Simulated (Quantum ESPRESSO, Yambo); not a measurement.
# Beyond one shot: BP (honeycomb monolayer), part 2 of 2

Wanted: G0W0 and self-consistent gaps of BP (honeycomb monolayer).

Quantum ESPRESSO 7.5 and Yambo 5.3.0; PBE and many-body steps on it, plane waves. Known limits of the many-body steps: not at the basis limit.

So far. Step 5 (evGW0, cycle 1): Against G0W0 in Yambo (9×9×1 mesh, 62 bands, screening to 108.8 eV, Godby-Needs plasmon pole), the gap moves by +0.153 eV. Step 6 (evGW0, cycle 2): Against the cycle before, the gap moves by +0.021 eV.

## Step 7: evGW0, cycle 3

Level of this step: evGW0 on PBE, plane waves, norm-conserving pseudopotentials (Yambo).

gw4.in

```
HF_and_locXC
gw0
dyson
ppa
em1d
rim_cut
rim_w
RandQpts= 3000000
RandGvec= 100 RL
CUTGeo= "slab z"
RandGvecW= 9 RL
EXXRLvcs= 68 Ry
VXCRLvcs= 272 Ry
Chimod= "HARTREE"
% BndsRnXp
 1 | 62 |
%
NGsBlkXp= 8 Ry
% LongDrXp
 1 | 1 | 0 |
%
% GbndRnge
 1 | 62 |
%
DysSolver= "n"
ExtendOut
PPAPntXp= 27.21138 eV
% QPkrange
 1 | 12 | 1 | 8 |
%
GfnQPdb= "E < ./gw3_fix/ndb.QP"
```

Run with:

```sh
> OMP_NUM_THREADS=1 mpirun -n 4 yambo -F gw4.in -J gw4,gw1_W -C gw4 > gw4.log
```

The program printed:

```text
 Yambo, version 5.3.0

 [02] CORE Variables Setup
 =========================

  [... cell, symmetries and grids as in the set-up ...]

  [02.05] Energies & Occupations
  ==============================

  [X] === General ===
  [X] Electronic Temperature                        :  0.000000  0.000000 [eV K]
  [X] Bosonic    Temperature                        :  0.000000  0.000000 [eV K]
  [X] Finite Temperature mode                       : no
  [X] El. density                                   :  0.63916E+23 [cm-3]
[...]
Sx RL components                                 :   7923

  QP @ state[ 1 ] K range                          :   1  12
  QP @ state[ 1 ] b range                          :   1   8
  GF energies kind                                 : Perdew, Burke & Ernzerhof(X)+Perdew, Burke & Ernzerhof(C)+ E < ./gw1/ndb.QP + @E Fit+ E < ./gw2_fix/
  GF WF`s kind                                     : Perdew, Burke & Ernzerhof(X)+Perdew, Burke & Ernzerhof(C)
  Xs energies kind                                 : Perdew, Burke & Ernzerhof(X)+Perdew, Burke & Ernzerhof(C)
  Xs WF`s kind                                     : Perdew, Burke & Ernzerhof(X)+Perdew, Burke & Ernzerhof(C)

 [16] Game Over & Game summary
```

Numbers from this step:

| Item | Value |
| --- | --- |
| quasiparticle gap on the mesh | 2.109 eV |
| gap of the density functional on the mesh | 0.8986 eV |
| k of the valence top | 0.3333, 0.3333, 0 |
| k of the conduction bottom | 0.3333, 0.3333, 0 |
| least direct quasiparticle gap on the computed points | 2.109 eV |

Against the cycle before, the gap moves by +0.003 eV.

The program's own table gives 2.395 eV, which is too large where the input levels are shifted: this version takes Σc at the unshifted level E₀, yet steps from the shifted one. The value above is the Newton step from E₀, E₀ + Z(Σc + Σx − Vxc), rebuilt from the printed columns.

## Step 8: evGW, cycle 1

This step: evGW on PBE, plane waves, norm-conserving pseudopotentials.

gw5.in, as its differences from gw4.in of step 7:

```diff
@@ -30,2 +30,3 @@
 %
-GfnQPdb= "E < ./gw3_fix/ndb.QP"
+GfnQPdb= "E < ./gw1/ndb.QP"
+XfnQPdb= "E < ./gw1/ndb.QP"
```

Run with:

```sh
> OMP_NUM_THREADS=1 mpirun -n 4 yambo -F gw5.in -J gw5 -C gw5 > gw5.log
```

The program printed:

```text
 Yambo, version 5.3.0

 [02] CORE Variables Setup
 =========================

  [... cell, symmetries and grids as in the set-up ...]

  [02.05] Energies & Occupations
  ==============================

  [X] === General ===
  [X] Electronic Temperature                        :  0.000000  0.000000 [eV K]
  [X] Bosonic    Temperature                        :  0.000000  0.000000 [eV K]
  [X] Finite Temperature mode                       : no
  [X] El. density                                   :  0.63916E+23 [cm-3]
[...]
Sx RL components                                 :   7923

  QP @ state[ 1 ] K range                          :   1  12
  QP @ state[ 1 ] b range                          :   1   8
  GF energies kind                                 : Perdew, Burke & Ernzerhof(X)+Perdew, Burke & Ernzerhof(C)+ E < ./gw1/ndb.QP + @E Fit
  GF WF`s kind                                     : Perdew, Burke & Ernzerhof(X)+Perdew, Burke & Ernzerhof(C)
  Xs energies kind                                 : Perdew, Burke & Ernzerhof(X)+Perdew, Burke & Ernzerhof(C)
  Xs WF`s kind                                     : Perdew, Burke & Ernzerhof(X)+Perdew, Burke & Ernzerhof(C)

 [18] Game Over & Game summary
```

This step gave:

- quasiparticle gap on the mesh: 2.295 eV
- gap of the density functional on the mesh: 0.8986 eV
- k of the valence top: 0.3333, 0.3333, 0
- k of the conduction bottom: 0.3333, 0.3333, 0
- least direct quasiparticle gap on the computed points: 2.295 eV

Against G0W0 in Yambo (9×9×1 mesh, 62 bands, screening to 108.8 eV, Godby-Needs plasmon pole), the gap moves by +0.364 eV.

The program's own table gives 2.515 eV, which is too large where the input levels are shifted: this version takes Σc at the unshifted level E₀, yet steps from the shifted one. The value above is the Newton step from E₀, E₀ + Z(Σc + Σx − Vxc), rebuilt from the printed columns.

## Step 9: evGW, cycle 2

gw6.in, as its differences from gw5.in of step 8:

```diff
@@ -30,3 +30,3 @@
 %
-GfnQPdb= "E < ./gw1/ndb.QP"
-XfnQPdb= "E < ./gw1/ndb.QP"
+GfnQPdb= "E < ./gw5_fix/ndb.QP"
+XfnQPdb= "E < ./gw5_fix/ndb.QP"
```

Run with:

```sh
> OMP_NUM_THREADS=1 mpirun -n 4 yambo -F gw6.in -J gw6 -C gw6 > gw6.log
```

The program printed:

```text
 Yambo, version 5.3.0

 [02] CORE Variables Setup
 =========================

  [... cell, symmetries and grids as in the set-up ...]

  [02.05] Energies & Occupations
  ==============================

  [X] === General ===
  [X] Electronic Temperature                        :  0.000000  0.000000 [eV K]
  [X] Bosonic    Temperature                        :  0.000000  0.000000 [eV K]
  [X] Finite Temperature mode                       : no
  [X] El. density                                   :  0.63916E+23 [cm-3]
[...]
Sx RL components                                 :   7923

  QP @ state[ 1 ] K range                          :   1  12
  QP @ state[ 1 ] b range                          :   1   8
  GF energies kind                                 : Perdew, Burke & Ernzerhof(X)+Perdew, Burke & Ernzerhof(C)+ E < ./gw1/ndb.QP + @E Fit+ E < ./gw5_fix/
  GF WF`s kind                                     : Perdew, Burke & Ernzerhof(X)+Perdew, Burke & Ernzerhof(C)
  Xs energies kind                                 : Perdew, Burke & Ernzerhof(X)+Perdew, Burke & Ernzerhof(C)
  Xs WF`s kind                                     : Perdew, Burke & Ernzerhof(X)+Perdew, Burke & Ernzerhof(C)

 [18] Game Over & Game summary
```

Numbers from this step:

```yaml
quasiparticle_gap_on_the_mesh: 2.404 eV
gap_of_the_density_functional_on_the_mesh: 0.8986 eV
k_of_the_valence_top: 0.3333, 0.3333, 0
k_of_the_conduction_bottom: 0.3333, 0.3333, 0
least_direct_quasiparticle_gap_on_the_computed_points: 2.404 eV
```

Against the cycle before, the gap moves by +0.109 eV.

The program's own table gives 2.678 eV, which is too large where the input levels are shifted: this version takes Σc at the unshifted level E₀, yet steps from the shifted one. The value above is the Newton step from E₀, E₀ + Z(Σc + Σx − Vxc), rebuilt from the printed columns.

## Step 10: evGW, cycle 3

gw7.in, as its differences from gw6.in of step 9:

```diff
@@ -30,3 +30,3 @@
 %
-GfnQPdb= "E < ./gw5_fix/ndb.QP"
-XfnQPdb= "E < ./gw5_fix/ndb.QP"
+GfnQPdb= "E < ./gw6_fix/ndb.QP"
+XfnQPdb= "E < ./gw6_fix/ndb.QP"
```

Run with:

```sh
> OMP_NUM_THREADS=1 mpirun -n 4 yambo -F gw7.in -J gw7 -C gw7 > gw7.log
```

The program printed:

```text
 Yambo, version 5.3.0

 [02] CORE Variables Setup
 =========================

  [... cell, symmetries and grids as in the set-up ...]

  [02.05] Energies & Occupations
  ==============================

  [X] === General ===
  [X] Electronic Temperature                        :  0.000000  0.000000 [eV K]
  [X] Bosonic    Temperature                        :  0.000000  0.000000 [eV K]
  [X] Finite Temperature mode                       : no
  [X] El. density                                   :  0.63916E+23 [cm-3]
[...]
Sx RL components                                 :   7923

  QP @ state[ 1 ] K range                          :   1  12
  QP @ state[ 1 ] b range                          :   1   8
  GF energies kind                                 : Perdew, Burke & Ernzerhof(X)+Perdew, Burke & Ernzerhof(C)+ E < ./gw1/ndb.QP + @E Fit+ E < ./gw5_fix/
  GF WF`s kind                                     : Perdew, Burke & Ernzerhof(X)+Perdew, Burke & Ernzerhof(C)
  Xs energies kind                                 : Perdew, Burke & Ernzerhof(X)+Perdew, Burke & Ernzerhof(C)
  Xs WF`s kind                                     : Perdew, Burke & Ernzerhof(X)+Perdew, Burke & Ernzerhof(C)

 [18] Game Over & Game summary
```

This step gave:

```yaml
quasiparticle_gap_on_the_mesh: 2.438 eV
gap_of_the_density_functional_on_the_mesh: 0.8986 eV
k_of_the_valence_top: 0.3333, 0.3333, 0
k_of_the_conduction_bottom: 0.3333, 0.3333, 0
least_direct_quasiparticle_gap_on_the_computed_points: 2.438 eV
```

Against the cycle before, the gap moves by +0.034 eV.

The program's own table gives 2.726 eV, which is too large where the input levels are shifted: this version takes Σc at the unshifted level E₀, yet steps from the shifted one. The value above is the Newton step from E₀, E₀ + Z(Σc + Σx − Vxc), rebuilt from the printed columns.

## Step 11: evGW, cycle 4

gw8.in, as its differences from gw7.in of step 10:

```diff
@@ -30,3 +30,3 @@
 %
-GfnQPdb= "E < ./gw6_fix/ndb.QP"
-XfnQPdb= "E < ./gw6_fix/ndb.QP"
+GfnQPdb= "E < ./gw7_fix/ndb.QP"
+XfnQPdb= "E < ./gw7_fix/ndb.QP"
```

Run with:

```sh
> OMP_NUM_THREADS=1 mpirun -n 4 yambo -F gw8.in -J gw8 -C gw8 > gw8.log
```

The program printed:

```text
 Yambo, version 5.3.0

 [02] CORE Variables Setup
 =========================

  [... cell, symmetries and grids as in the set-up ...]

  [02.05] Energies & Occupations
  ==============================

  [X] === General ===
  [X] Electronic Temperature                        :  0.000000  0.000000 [eV K]
  [X] Bosonic    Temperature                        :  0.000000  0.000000 [eV K]
  [X] Finite Temperature mode                       : no
  [X] El. density                                   :  0.63916E+23 [cm-3]
[...]
Sx RL components                                 :   7923

  QP @ state[ 1 ] K range                          :   1  12
  QP @ state[ 1 ] b range                          :   1   8
  GF energies kind                                 : Perdew, Burke & Ernzerhof(X)+Perdew, Burke & Ernzerhof(C)+ E < ./gw1/ndb.QP + @E Fit+ E < ./gw5_fix/
  GF WF`s kind                                     : Perdew, Burke & Ernzerhof(X)+Perdew, Burke & Ernzerhof(C)
  Xs energies kind                                 : Perdew, Burke & Ernzerhof(X)+Perdew, Burke & Ernzerhof(C)
  Xs WF`s kind                                     : Perdew, Burke & Ernzerhof(X)+Perdew, Burke & Ernzerhof(C)

 [18] Game Over & Game summary
```

Numbers from this step:

* quasiparticle gap on the mesh: 2.448 eV
* gap of the density functional on the mesh: 0.8986 eV
* k of the valence top: 0.3333, 0.3333, 0
* k of the conduction bottom: 0.3333, 0.3333, 0
* least direct quasiparticle gap on the computed points: 2.448 eV

Against the cycle before, the gap moves by +0.011 eV.

The program's own table gives 2.741 eV, which is too large where the input levels are shifted: this version takes Σc at the unshifted level E₀, yet steps from the shifted one. The value above is the Newton step from E₀, E₀ + Z(Σc + Σx − Vxc), rebuilt from the printed columns.

## Step 12: evGW, cycle 5

gw9.in, as its differences from gw8.in of step 11:

```diff
@@ -30,3 +30,3 @@
 %
-GfnQPdb= "E < ./gw7_fix/ndb.QP"
-XfnQPdb= "E < ./gw7_fix/ndb.QP"
+GfnQPdb= "E < ./gw8_fix/ndb.QP"
+XfnQPdb= "E < ./gw8_fix/ndb.QP"
```

Run with:

```sh
> OMP_NUM_THREADS=1 mpirun -n 4 yambo -F gw9.in -J gw9 -C gw9 > gw9.log
```

The program printed:

```text
 Yambo, version 5.3.0

 [02] CORE Variables Setup
 =========================

  [... cell, symmetries and grids as in the set-up ...]

  [02.05] Energies & Occupations
  ==============================

  [X] === General ===
  [X] Electronic Temperature                        :  0.000000  0.000000 [eV K]
  [X] Bosonic    Temperature                        :  0.000000  0.000000 [eV K]
  [X] Finite Temperature mode                       : no
  [X] El. density                                   :  0.63916E+23 [cm-3]
[...]
Sx RL components                                 :   7923

  QP @ state[ 1 ] K range                          :   1  12
  QP @ state[ 1 ] b range                          :   1   8
  GF energies kind                                 : Perdew, Burke & Ernzerhof(X)+Perdew, Burke & Ernzerhof(C)+ E < ./gw1/ndb.QP + @E Fit+ E < ./gw5_fix/
  GF WF`s kind                                     : Perdew, Burke & Ernzerhof(X)+Perdew, Burke & Ernzerhof(C)
  Xs energies kind                                 : Perdew, Burke & Ernzerhof(X)+Perdew, Burke & Ernzerhof(C)
  Xs WF`s kind                                     : Perdew, Burke & Ernzerhof(X)+Perdew, Burke & Ernzerhof(C)

 [18] Game Over & Game summary
```

Numbers from this step:

```
quasiparticle gap on the mesh                         : 2.452 eV
gap of the density functional on the mesh             : 0.8986 eV
k of the valence top                                  : 0.3333, 0.3333, 0
k of the conduction bottom                            : 0.3333, 0.3333, 0
least direct quasiparticle gap on the computed points : 2.452 eV
```

Against the cycle before, the gap moves by +0.004 eV.

The program's own table gives 2.746 eV, which is too large where the input levels are shifted: this version takes Σc at the unshifted level E₀, yet steps from the shifted one. The value above is the Newton step from E₀, E₀ + Z(Σc + Σx − Vxc), rebuilt from the printed columns.

## Step 13: The runs together

```
           run   mesh  bands  screening cutoff (eV)  DFT gap (eV)  gap on the mesh (eV)  direct (eV)
          G0W0  9×9×1     62                  108.8         0.899                 1.931        1.931
evGW0, cycle 1  9×9×1     62                  108.8         0.899                 2.084        2.084
evGW0, cycle 2  9×9×1     62                  108.8         0.899                 2.106        2.106
evGW0, cycle 3  9×9×1     62                  108.8         0.899                 2.109        2.109
 evGW, cycle 1  9×9×1     62                  108.8         0.899                 2.295        2.295
 evGW, cycle 2  9×9×1     62                  108.8         0.899                 2.404        2.404
 evGW, cycle 3  9×9×1     62                  108.8         0.899                 2.438        2.438
 evGW, cycle 4  9×9×1     62                  108.8         0.899                 2.448        2.448
 evGW, cycle 5  9×9×1     62                  108.8         0.899                 2.452        2.452
```

## Step 14: Summary of results

```json
{"G0W0": "1.931 eV", "evGW0, cycle 1": "2.084 eV", "evGW0, cycle 2": "2.106 eV", "evGW0, cycle 3": "2.109 eV", "evGW, cycle 1": "2.295 eV", "evGW, cycle 2": "2.404 eV", "evGW, cycle 3": "2.438 eV", "evGW, cycle 4": "2.448 eV", "evGW, cycle 5": "2.452 eV", "known limits": "not at the basis limit"}
```

In words: evGW0 ends at 2.11 eV, +0.18 eV from G0W0, after 3 cycles; the last moved the gap by 0.003 eV. evGW ends at 2.45 eV, +0.52 eV from G0W0, after 5 cycles; the last moved the gap by 0.004 eV. Bands and cutoff are finite, so the gap is not at the basis limit. The miss can reach some tenths of an eV and take either sign; the mesh is an error of its own.

[Paths, hosts, dates, memory and timing lines, banners, echoed tables and standing remarks are left out of the program output.]

[Logs are printed without paths, hosts, clocks, repeated set-up lines and the standing remarks that a program may print on its own settings, such as how far it seeks lower states.]

[Runs of the session that timed out or met a known fault of the program may be left out.]

[Hosts, paths, dates, database ids (printed as entryN), source tags and the programs' standing remarks are cut or masked in the printed files.]
